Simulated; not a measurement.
## Be4Bi2O (built on the sites of a database entry of Ca4Bi2O), mode at q = (-0.5, -0.5, -0.5) of 443.1i cm⁻¹, pattern of space group no. 63: energy from the parent against largest atomic shift, fitted and tested on a withheld row

System: Be4Bi2O (built on the sites of a database entry of Ca4Bi2O), mode at q = (-0.5, -0.5, -0.5) of 443.1i cm⁻¹, pattern of space group no. 63, 8 Be, 4 Bi and 2 O in the cell. Cell as run: a = 4.151, b = 4.151, c = 11.965 Å, angles 90.0, 90.0, 90.0°, 14 atoms. From the study “Be4Bi2O (built on the sites of a database entry of Ca4Bi2O): following an unstable mode”.

Method: DFT PBEsol, scalar-relativistic, plane waves, PAW. Settings shared by all rows: cutoff 420 eV, Methfessel-Paxton occupations, smearing width 0.2 eV. Each path keeps the symmetry of its pattern, so a lower phase may lie along a pattern not tried. The q mesh stands for a supercell only 8.3 Å across, so branches between the solved wavevectors are rough. Spin-orbit coupling is left out, which can matter for the heavy elements here. A phonon run warned that its eigensolver left some bands unconverged in a pass. The starting cell was built on a prototype and not taken from a measurement, so the phase need not exist.

Results; the value marked ? is withheld:

| largest atomic shift (Å) | energy from the parent (meV/atom) |
| --- | --- |
| 0 | 0.0 |
| 0.04 | -2.8 |
| 0.08 | -10.9 |
| 0.14 | -30.6 |
| 0.22 | -61.0 |
| 0.32 | ? |
| 0.45 | 76.2 |

Q: What energy from the parent should the row at largest atomic shift = 0.32 Å hold? Fit a suitable law to the other rows.

**Law.** Measured from the parent, where it is zero, the energy is expanded in even powers of the amplitude, as for a mode whose two signs are alike. In symbols, E = c2 u² + c4 u⁴ + c6 u⁶, with energy from the parent in meV/atom.

**Fit.** Least squares on 5 rows gives c2 = -1766.25, c4 = 10413.8 and c6 = 823.216.

| largest atomic shift (Å) | computed | fit | computed − fit |
| --- | --- | --- | --- |
| 0.04 | -2.8 | -2.80 | 0.00 |
| 0.08 | -10.9 | -10.88 | -0.02 |
| 0.14 | -30.6 | -30.61 | 0.01 |
| 0.22 | -61.0 | -61.00 | 0.00 |
| 0.45 | 76.2 | 76.20 | 0.00 |

The quadratic term is negative, so the parent is unstable along this mode; the fit's minimum lies at u = 0.29 Å, 74.4 meV/atom down.

**Prediction.** At largest atomic shift = 0.32 Å the law predicts -70.78 meV/atom. The computed value is -71.7 meV/atom, 0.92 below the prediction (1.3 % of it). The row lies between fitted rows, so this is an interpolation. The miss is 80 times the rms residual of the fit, 0.01.

Wall times in the study that this comes from, which may hold more runs than are used here (PBEsol, Be4Bi2O, cutoff 420 eV), all on 8 threads of AMD EPYC 7R43 (Zen 3), shared host:

| run | atoms | k-mesh | q-mesh | runs | wall time |
| --- | --- | --- | --- | --- | --- |
| SCF | 7 | 8×8×8 | – | 1 | 2.2 s |
| cell relaxation | 7 | 8×8×8 | – | 1 | 14 s |
| cell relaxation | 7 | 12×12×12 | – | 2 | 18 to 20 s each |
| DFPT phonons | 7 | 12×12×12 | – | 1 | 2.1 min |
| DFPT phonons | 7 | 12×12×12 | 2×2×2 | 1 | 13 min |
| SCF | 14 | 8×8×4 | – | 7 | 4 to 5.4 s each |

[Hosts, paths, dates, database ids (printed as entryN), source tags and the programs' standing remarks are cut or masked in the printed files.]
